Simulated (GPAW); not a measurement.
# Ni K ELNES/XANES of NiO2 (R-3m) from DFT

Aim: the near-edge shape at the Ni K edge of NiO2 (R-3m), and what the core hole does to it.

Main program and level: GPAW 26.7.0; X-ray absorption from dipole matrix elements to empty bands, plane-wave PAW LDA+U.

### Step 1. Starting point

The structure is trigonal, space group R-3m (No. 166). The conventional cell has a = 2.804 Å, b = 2.804 Å, c = 20.923 Å, α = 90.00°, β = 90.00°, γ = 120.00°. Ni has 6 O at 1.88 Å nearest. Nearest to O lie 3 Ni at 1.88 Å. Farther neighbours and most contacts between anions are not listed.

Structure file:

```cif
data_structure
_symmetry_space_group_name_H-M 'R-3m:H'
_symmetry_Int_Tables_number 166
_cell_length_a 2.8043
_cell_length_b 2.8043
_cell_length_c 20.9229
_cell_angle_alpha 90.000
_cell_angle_beta 90.000
_cell_angle_gamma 120.000
_cell_volume 142.49
loop_
_atom_site_label
_atom_site_type_symbol
_atom_site_symmetry_multiplicity
_atom_site_Wyckoff_symbol
_atom_site_fract_x
_atom_site_fract_y
_atom_site_fract_z
_atom_site_occupancy
Ni1 Ni 3 a 0.00000 0.00000 0.00000 1
O1 O 6 c 0.33333 0.66667 0.04546 1
```

### Step 2. The field without a hole

The ground state comes first: it tells whether the system has a gap, which decides how the excited electron is treated.

scf.py

```python
import numpy as np
from ase import Atoms
from ase.parallel import parprint, paropen
from gpaw import GPAW, PW, FermiDirac, Mixer, MixerDif, setup_paths
from gpaw.test import gen
setup_paths.insert(0, '.')
gen('Ni', name='nch1s', xcname='LDA', corehole=(1, 0, 0), write_xml=True)
from gpaw.mpi import world
world.barrier()

atoms = Atoms('NiO2',
    cell=[[1.4021289, 0.8095195, 6.97429476],
     [-1.4021289, 0.8095195, 6.97429476],
     [0, -1.61903899, 6.97429476]],
    scaled_positions=[[0, 0, 0],
     [0.378789, 0.378789, 0.378789],
     [0.621211, 0.621211, 0.621211]],
    magmoms=[2.0, 0.0, 0.0],
    pbc=True)
atoms.calc = calc = GPAW(legacy_gpaw=True, mode=PW(500), xc='LDA', setups={'Ni': ':d,5', 0: 'nch1s:d,5'},
    kpts={'size': (10, 10, 10), 'gamma': True}, occupations=FermiDirac(0.05),
    charge=0, mixer=MixerDif(0.05, 8, 50), maxiter=150,
    convergence={'density': 0.0001}, txt='scf.txt')
energy = atoms.get_potential_energy() + calc.get_reference_energy()
ef = calc.get_fermi_level()
out = dict(energy=energy, fermi=ef, forces=atoms.get_forces().tolist(), magmoms=atoms.get_magnetic_moments().tolist())
parprint(f'all-electron energy {energy:.4f} eV, Fermi level {ef:.4f} eV')
ev = np.array([[calc.get_eigenvalues(k, s) for k in range(len(calc.get_ibz_k_points()))] for s in range(calc.get_number_of_spins())])
out['homo'], out['lumo'], out['counts'] = ev[ev < ef].max(), ev[ev > ef].min(), sorted(set((ev < ef).sum((0, 2)).tolist()))
out['filled'] = (ev[:, 0] < ef).sum(1).tolist()
import json
with paropen('out.json', 'w') as f:
    json.dump(out, f)
```

The run is started by

```bash
> OMP_NUM_THREADS=1 mpirun -n 4 gpaw python scf.py
```

Numbers of over 12 decimals in the logs are rounded to 6 here.

The program printed:

```text
Input parameters:
  convergence: {density: 0.0001}
  kpts: {gamma: True,
         size: (10, 10, 10)}
  maxiter: 150
  mixer: {backend: pulay,
          beta: 0.05,
          method: difference,
          nmaxold: 8,
          weight: 50}
  mode: {ecut: 500.0,
         name: pw}
  occupations: {fixmagmom: False,
                name: fermi-dirac,
                width: 0.05}
  setups: {0: nch1s:d,5,
           Ni: :d,5}

Initialize ...

[... PAW data sets ...]

Reference energy: -45356.412007  # eV

Spin-polarized calculation.
Initial magnetic moment: 2.000000

[... convergence settings ...]
Symmetries present (total): 4
  [... symmetry matrices ...]

1000 k-points: 10 x 10 x 10 Monkhorst-Pack grid + [1/20,1/20,1/20]
282 k-points in the irreducible part of the Brillouin zone
       k-points in crystal coordinates                weights
   0:     0.00000000    0.00000000    0.00000000          1/1000
   1:     0.00000000    0.00000000    0.10000000          2/1000
   2:     0.00000000    0.00000000    0.20000000          2/1000
   3:     0.00000000    0.00000000    0.30000000          2/1000
   4:     0.00000000    0.00000000    0.40000000          2/1000
   5:     0.00000000    0.00000000    0.50000000          1/1000
   6:     0.10000000   -0.10000000    0.00000000          2/1000
   7:     0.10000000   -0.10000000    0.10000000          4/1000
   8:     0.10000000   -0.10000000    0.20000000          4/1000
   9:     0.10000000   -0.10000000    0.30000000          4/1000
          ...
 281:     0.50000000    0.50000000    0.50000000          1/1000

Wave functions: Plane wave expansion
  Cutoff energy: 500.000 eV
  Number of coefficients (min, max): 1180, 1220
  Pulay-stress correction: 0.000000 eV/Ang^3 (de/decut=0.000000)
  Using FFTW library
  Wavefunction extrapolation:
    Improved wavefunction reuse through dual PAW basis

Occupation numbers: Fermi-Dirac:
  width: 0.0500  # eV

Eigensolver
   Davidson(niter=2)

Densities:
  Coarse grid: 40*40*40 grid
  Fine grid: 80*80*80 grid
  Total Charge: 0.000000

Density mixing:
  Method: difference
  Backend: pulay
  Linear mixing parameter: 0.05
  old densities: 8
  Width of damping distribution: 1.1
  Damping of long wavelength oscillations: 50

[... Hamiltonian set-up ...]
Number of atoms: 3
Number of atomic orbitals: 20
Number of bands in calculation: 20
Number of valence electrons: 28
Bands to converge: occupied

... initialized

Initializing position-dependent things.

Density initialized from atomic densities
Creating initial wave functions:
  20 bands from LCAO basis set

       O

       O

       Ni

Atomic positions and initial magnetic moments

Positions:
   0 Ni     0.000000    0.000000    0.000000    ( 0.0000,  0.0000,  2.0000)
   1 O      0.000000    0.000000    7.925358    ( 0.0000,  0.0000,  0.0000)
   2 O      0.000000    0.000000   12.997526    ( 0.0000,  0.0000,  0.0000)

Unit cell:
           periodic     x           y           z      points  spacing
  1. axis:    yes    1.402129    0.809519    6.974295    40     0.0603
  2. axis:    yes   -1.402129    0.809519    6.974295    40     0.0603
  3. axis:    yes    0.000000   -1.619039    6.974295    40     0.0603

  Lengths:   7.159754   7.159754   7.159754
  Angles:   22.586988  22.586988  22.586988

Effective grid spacing dv^(1/3) = 0.0905

iter:   1   -17.705116                   +2.0004
iter:   2   -17.489414   -0.71  -1.22    +2.0407
iter:   3   -17.557242   -1.41  -1.35    +1.8781
iter:   4   -17.465603   -1.73  -1.45    +2.4239
iter:   5   -18.799262   -1.76  -1.85    +0.1040
iter:   6   -18.830025   -3.02  -1.89    +0.1675
iter:   7   -18.887807   -2.97  -1.88    +0.0541
iter:   8   -19.049552   -2.21  -1.99    +0.0464
iter:   9   -19.027267   -2.95  -2.23    +0.0194
iter:  10   -19.053327   -3.20  -2.63    -0.0195
iter:  11   -19.060086   -3.24  -2.79    -0.0154
iter:  12   -19.059705c  -4.45  -3.25    -0.0044
iter:  13   -19.059954c  -5.67  -3.37    -0.0020
iter:  14   -19.060239c  -5.15  -3.58    +0.0010
iter:  15   -19.060262c  -5.86  -4.10c   +0.0007
iter:  16   -19.060265c  -6.06  -4.29c   +0.0002
iter:  17   -19.060264c  -7.51c -4.47c   +0.0000

Converged after 17 iterations.

Dipole moment: (0.000000, -0.000000, -0.000000) |e|*Ang

Total magnetic moment: (0.000000, 0.000000, 0.000046)
Local magnetic moments:
   0 Ni ( 0.000000,  0.000000,  0.001060)
   1 O  ( 0.000000,  0.000000, -0.000271)
   2 O  ( 0.000000,  0.000000, -0.000271)

Energy contributions relative to reference atoms: (reference = -45356.412007)

Kinetic:        +14.522776
Potential:      -13.819463
External:        +0.000000
XC:             -19.706013
Entropy (-ST):   -0.000000
Local:           -0.057564
SIC:             +0.000000
--------------------------
Free energy:    -19.060264
Extrapolated:   -19.060264

Spin contamination: 0.001041 electrons
Showing only first 2 kpts
                      Up                     Down
 Kpt  Band  Eigenvalues  Occupancy  Eigenvalues  Occupancy
  0    12     -2.05622    1.00000     -2.05690    1.00000
  0    13     -2.05620    1.00000     -2.05689    1.00000
  0    14      1.27663    0.00000      1.27827    0.00000
  0    15      1.27679    0.00000      1.27841    0.00000

  1    12     -2.05928    1.00000     -2.05989    1.00000
  1    13     -2.02742    1.00000     -2.02771    1.00000
  1    14      0.94768    0.00000      0.94940    0.00000
  1    15      1.21740    0.00000      1.21909    0.00000

Fermi level: -0.80643

Gap: 1.930 eV
Transition (v -> c):
  (s=0, k=61, n=13, [0.20, 0.10, -0.10]) -> (s=0, k=198, n=14, [0.40, 0.10, 0.40])
Direct/indirect transitions are different
Direct gap: 2.046 eV
Transition at: (s=0, k=8, n=13, [0.10, -0.10, 0.20])

Forces in eV/Ang:
  0 Ni    0.00000    0.00000    0.00000
  1 O     0.00000   -0.00248   -0.92524
  2 O     0.00000    0.00248    0.92524
Scalar-relativistic atomic LDA calculation for Ni (Nickel, Z=28)
Core hole in 1s state (1s occupation: 2.0)
600 radial gridpoints.
|------------------------------------------------|
|------------------------------------------------|
[... the atom generator's iteration count ...]

Energy contributions:
-------------------------
Kinetic:    +1537.751258
XC:           -60.699976
Potential:  -2994.820198
-------------------------
Total:      -1517.768916

state      eigenvalue         ekin         rmax
-----------------------------------------------
1s^2.0 :  -301.035028   388.934024        0.035
2s^2.0 :   -35.997604    72.392377        0.205
2p^6.0 :   -31.023259    70.728959        0.165
3s^2.0 :    -4.059448    15.962886        0.640
3p^6.0 :    -2.618967    14.035345        0.646
3d^8.0 :    -0.335915     8.991402        0.627
4s^2.0 :    -0.215280     1.327822        2.220
4p^0.0 :    -0.049170     0.563687        3.144
-----------------------------------------------
(units: Bohr and Hartree)

Generating PAW setup
Kinetic energy of the core from tauc = 1391.507298035217
Cutoffs:
rc(s)=2.200
rc(p)=2.280
rc(d)=2.150
rc(vbar)=2.220
rc(comp)=2.180
rc(nct)=2.280

Kinetic energy of the core states: 1378.952329
Charge: 0.0
Core electrons: 12.0
Valence electrons: 16.0
Pseudo-core charge: 0.043714
Shape function alpha=2.104
Pseudo-electron charge 4.284307
state    eigenvalue         norm
--------------------------------
4s(2) :    -0.215280     1.060160
*s    :     0.784720
3p(6) :    -2.618967     0.052480
4p(0) :    -0.049170     1.003908
3d(8) :    -0.335915     0.225674
*d    :     0.664085
--------------------------------

Diagonalizing with gridspacing h=0.050

state   all-electron     PAW
-------------------------------
4s:      -0.215280    -0.215531
3p:      -2.618967    -2.619713
3d:      -0.335915    -0.336667
*f:                    0.071842
-------------------------------
all-electron energy -45375.4723 eV, Fermi level -0.8064 eV
```

The job ended after 4.3 min (4 MPI ranks of AMD EPYC 7R13 (Zen 3), shared host; peak memory 0.51 GiB).

The mesh shows a gap of 1.93 eV, so the hole is first treated in a charged cell, without the excited electron.

### Step 3. Spectrum without a core hole, Ni atom 1

Without a hole the spectrum is the empty density of states of the right symmetry on the absorber, weighted by matrix elements. It needs only the small cell and serves as the baseline. The data set with a hole of occupation 0 only carries the core orbital.

The absorber has 6 O at 1.88 Å (octahedral, site symmetry -3m).

xas.py

```python
import numpy as np
from ase import Atoms
from ase.parallel import parprint, paropen
from gpaw import GPAW, PW, FermiDirac, Mixer, MixerDif, setup_paths
from gpaw.test import gen
setup_paths.insert(0, '.')
gen('Ni', name='nch1s', xcname='LDA', corehole=(1, 0, 0), write_xml=True)
from gpaw.mpi import world
world.barrier()

atoms = Atoms('NiO2',
    cell=[[1.4021289, 0.8095195, 6.97429476],
     [-1.4021289, 0.8095195, 6.97429476],
     [0, -1.61903899, 6.97429476]],
    scaled_positions=[[0, 0, 0],
     [0.378789, 0.378789, 0.378789],
     [0.621211, 0.621211, 0.621211]],
    magmoms=[2.0, 0.0, 0.0],
    pbc=True)
atoms.calc = calc = GPAW(legacy_gpaw=True, mode=PW(500), xc='LDA', setups={'Ni': ':d,5', 0: 'nch1s:d,5'},
    kpts={'size': (10, 10, 10), 'gamma': True}, occupations=FermiDirac(0.02),
    charge=0, mixer=MixerDif(0.05, 8, 50), maxiter=150,
    convergence={'density': 0.0001}, txt='scf.txt')
energy = atoms.get_potential_energy() + calc.get_reference_energy()
ef = calc.get_fermi_level()
out = dict(energy=energy, fermi=ef, forces=atoms.get_forces().tolist(), magmoms=atoms.get_magnetic_moments().tolist())
parprint(f'all-electron energy {energy:.4f} eV, Fermi level {ef:.4f} eV')
ev = np.array([[calc.get_eigenvalues(k, s) for k in range(len(calc.get_ibz_k_points()))] for s in range(calc.get_number_of_spins())])
out['homo'], out['lumo'], out['counts'] = ev[ev < ef].max(), ev[ev > ef].min(), sorted(set((ev < ef).sum((0, 2)).tolist()))
out['filled'] = (ev[:, 0] < ef).sum(1).tolist()

from ase.units import Ha
from gpaw.xas import dipole_matrix_elements
nb = int(calc.get_number_of_electrons() / 2) + 37
top = nb
nscf = calc.fixed_density(kpts={'size': (5, 5, 5), 'gamma': True},
    convergence={'eigenstates': 1.0}, txt='nscf.txt')
nscf.diagonalize_full_hamiltonian(nbands=nb)
cell = atoms.cell.array
ops = [cell.T @ U.T @ np.linalg.inv(cell.T) for U in nscf.wfs.kd.symmetry.op_scc]
filled = [14, 14]  # bands filled in the ground state, by spin
E = np.arange(-25, 34, 0.1)
fwhm = np.interp(E, [4, 25], [1.44, 3.5])
Y, X, zero, highest = 0, 0, 1e9, 1e9
for spin in range(nscf.get_number_of_spins()):
    wfs = nscf.wfs
    A = dipole_matrix_elements(wfs.setups[0])
    eps = np.zeros((wfs.kd.nibzkpts, nb))
    d = np.zeros((3, A.shape[1], wfs.kd.nibzkpts, nb), complex)
    for kpt in wfs.kpt_u:
        if kpt.s == spin and 0 in kpt.P_ani:
            eps[kpt.k] = kpt.eps_n * Ha
            d[:, :, kpt.k] = (kpt.weight * wfs.nspins / 2) ** 0.5 * np.inner(A, kpt.P_ani[0])
    world.sum(eps)
    world.sum(d)
    T = np.einsum('amkn,bmkn->abkn', d, d.conj()).real
    T = sum(np.einsum('ai,ijkn,bj->abkn', R, T, R) for R in ops) / len(ops)
    empty = np.ones_like(eps, bool) & (np.arange(nb) >= filled[spin])
    zero, highest = min(zero, eps[empty].min()), min(highest, eps[:, top - 1].min())
    lines = [(eps, T, empty)] if spin == 0 else lines + [(eps, T, empty)]
for eps, T, empty in lines:
    f = np.einsum('aakn->akn', T).reshape(3, -1)
    x = eps.ravel() - zero
    w = np.interp(x, E, fwhm) / 2.35482
    g = np.exp(-0.5 * ((E[:, None] - x) / w) ** 2) / (w * (2 * np.pi) ** 0.5)
    Y = Y + (f * empty.ravel()) @ g.T
    X = X + (f * ~empty.ravel()) @ g.T
out.update(E=E.round(2).tolist(), xas=Y.tolist(), xes=X.tolist(), zero=zero, valid=highest - zero, nk=len(eps), nb=nb)
for i in range(0, len(E), 10):
    parprint(f'{E[i]:7.2f}', *(f'{v:10.3e}' for v in Y[:, i]))
import json
with paropen('out.json', 'w') as f:
    json.dump(out, f)
```

The run is started by

```bash
> OMP_NUM_THREADS=1 mpirun -n 4 gpaw python xas.py
```

The program printed:

```text
Input parameters:
  convergence: {density: 0.0001}
  kpts: {gamma: True,
         size: (10, 10, 10)}
  maxiter: 150
  mixer: {backend: pulay,
          beta: 0.05,
          method: difference,
          nmaxold: 8,
          weight: 50}
  mode: {ecut: 500.0,
         name: pw}
  occupations: {fixmagmom: False,
                name: fermi-dirac,
                width: 0.02}
  setups: {0: nch1s:d,5,
[...]
4s:      -0.215280    -0.215531
3p:      -2.618967    -2.619713
3d:      -0.335915    -0.336667
*f:                    0.071842
-------------------------------
all-electron energy -45375.4723 eV, Fermi level -0.7679 eV
 -25.00 8.182e-255 8.177e-255 1.562e-254
 -24.00 5.100e-245 5.097e-245 9.995e-245
 -23.00 2.031e-235 2.030e-235 4.076e-235
 -22.00 5.171e-226 5.168e-226 1.061e-225
[...]
32.00  3.953e-07  3.953e-07  4.141e-07
  33.00  4.642e-07  4.642e-07  3.655e-07
[key lines of the parts left out:]
Converged after 21 iterations.
Dipole moment: (0.000000, -0.000000, -0.000000) |e|*Ang
Free energy:    -19.060265
Fermi level: -0.76790
```

It took 7 min on 4 MPI ranks; peak memory 0.71 GiB; 28 min of CPU time.

The Ni K spectrum, Ni atom 1, no core hole (energy from the lowest empty level; intensity scaled to a mean of 1 over the first 20 eV; polarised curves are means over the symmetry-equivalent atoms):

| E (eV) | isotropic | ε ⊥ c | ε ∥ c |
| --- | --- | --- | --- |
| -2.0 | 0.00 | 0.00 | 0.00 |
| -1.4 | 0.00 | 0.00 | 0.01 |
| -0.8 | 0.03 | 0.01 | 0.06 |
| -0.2 | 0.07 | 0.02 | 0.15 |
| 0.4 | 0.07 | 0.03 | 0.15 |
| 1.0 | 0.03 | 0.02 | 0.06 |
| 1.6 | 0.01 | 0.01 | 0.01 |
| 2.2 | 0.00 | 0.00 | 0.00 |
| 2.8 | 0.00 | 0.00 | 0.00 |
| 3.4 | 0.00 | 0.00 | 0.00 |
| 4.0 | 0.00 | 0.00 | 0.00 |
| 4.6 | 0.00 | 0.00 | 0.00 |
| 5.2 | 0.00 | 0.00 | 0.00 |
| 5.8 | 0.01 | 0.01 | 0.01 |
| 6.4 | 0.02 | 0.02 | 0.02 |
| 7.0 | 0.04 | 0.04 | 0.04 |
| 7.6 | 0.06 | 0.05 | 0.08 |
| 8.2 | 0.13 | 0.10 | 0.19 |
| 8.8 | 0.25 | 0.17 | 0.39 |
| 9.4 | 0.39 | 0.26 | 0.66 |
| 10.0 | 0.57 | 0.36 | 0.98 |
| 10.6 | 0.78 | 0.50 | 1.32 |
| 11.2 | 0.95 | 0.63 | 1.60 |
| 11.8 | 1.04 | 0.71 | 1.69 |
| 12.4 | 1.08 | 0.79 | 1.67 |
| 13.0 | 1.17 | 0.93 | 1.66 |
| 13.6 | 1.34 | 1.17 | 1.69 |
| 14.2 | 1.56 | 1.44 | 1.79 |
| 14.8 | 1.78 | 1.67 | 2.01 |
| 15.4 | 1.95 | 1.78 | 2.29 |
| 16.0 | 2.04 | 1.82 | 2.47 |
| 16.6 | 2.14 | 1.97 | 2.46 |
| 17.2 | 2.41 | 2.45 | 2.33 |
| 17.8 | 2.89 | 3.24 | 2.17 |
| 18.4 | 3.37 | 4.05 | 2.01 |
| 19.0 | 3.56 | 4.43 | 1.81 |
| 19.6 | 3.31 | 4.16 | 1.60 |
| 20.2 | 2.74 | 3.40 | 1.43 |
| 20.8 | 2.14 | 2.55 | 1.34 |
| 21.4 | 1.70 | 1.89 | 1.34 |
| 22.0 | 1.45 | 1.48 | 1.39 |
| 22.6 | 1.30 | 1.23 | 1.45 |
| 23.2 | 1.20 | 1.06 | 1.47 |
| 23.8 | 1.11 | 0.95 | 1.43 |
| 24.4 | 1.03 | 0.88 | 1.33 |
| 25.0 | 0.97 | 0.84 | 1.21 |
| 25.6 | 0.91 | 0.82 | 1.10 |
| 26.2 | 0.86 | 0.79 | 1.02 |
| 26.8 | 0.83 | 0.75 | 0.99 |
| 27.4 | 0.82 | 0.72 | 1.01 |
| 28.0 | 0.83 | 0.72 | 1.05 |
| 28.6 | 0.86 | 0.73 | 1.10 |
| 29.2 | 0.90 | 0.78 | 1.16 |
| 29.8 | 0.97 | 0.84 | 1.22 |
| 30.4 | 1.04 | 0.92 | 1.27 |
| 31.0 | 1.11 | 1.01 | 1.30 |
| 31.6 | 1.17 | 1.12 | 1.29 |

Main maxima below 30 eV (height): 19.0 eV (3.56). A K edge sees empty p states. The first eV above the zero hold little dipole weight, as the lowest empty bands are of d character; the main edge, of 4p character, rises through 0.6 near 10 eV above the zero.

The same matrix elements for filled bands give the Ni K emission of Ni atom 1 (ground-state approximation; energy from the lowest empty level, largest value 1):

| E (eV) | emission |
| --- | --- |
| -24.00 | 0.00 |
| -23.25 | 0.00 |
| -22.50 | 0.00 |
| -21.75 | 0.00 |
| -21.00 | 0.02 |
| -20.25 | 0.12 |
| -19.50 | 0.37 |
| -18.75 | 0.60 |
| -18.00 | 0.40 |
| -17.25 | 0.08 |
| -16.50 | 0.00 |
| -15.75 | 0.00 |
| -15.00 | 0.00 |
| -14.25 | 0.00 |
| -13.50 | 0.00 |
| -12.75 | 0.00 |
| -12.00 | 0.00 |
| -11.25 | 0.00 |
| -10.50 | 0.00 |
| -9.75 | 0.00 |
| -9.00 | 0.04 |
| -8.25 | 0.19 |
| -7.50 | 0.36 |
| -6.75 | 0.45 |
| -6.00 | 0.52 |
| -5.25 | 0.49 |
| -4.50 | 0.49 |
| -3.75 | 0.77 |
| -3.00 | 1.00 |
| -2.25 | 0.63 |
| -1.50 | 0.17 |
| -0.75 | 0.01 |
| 0.00 | 0.00 |
| 0.75 | 0.00 |
| 1.50 | 0.00 |
| 2.25 | 0.00 |
| 3.00 | 0.00 |

Emission maxima: -18.6 eV (0.60), -5.8 eV (0.53) and -3.0 eV (1.00).

(Part 1 of 3 ends here.)

[Banner, clock and machine lines of the logs are left out without a mark of their own.]

[Logs are printed without paths, hosts, clocks, repeated set-up lines and the standing remarks that a program may print on its own settings, such as how far it seeks lower states.]

[Hosts, paths, dates, database ids (printed as entryN), source tags and the programs' standing remarks are cut or masked in the printed files.]

[Lists of maxima count a maximum above −3 eV only where it reaches 4 % of the highest in the window and stands out from its surroundings by 2 % of it (1.5 % where it reaches 55 %); shoulders and weaker maxima are passed over, and of the rest the first, up to two pre-edge ones and the few strongest are named.]
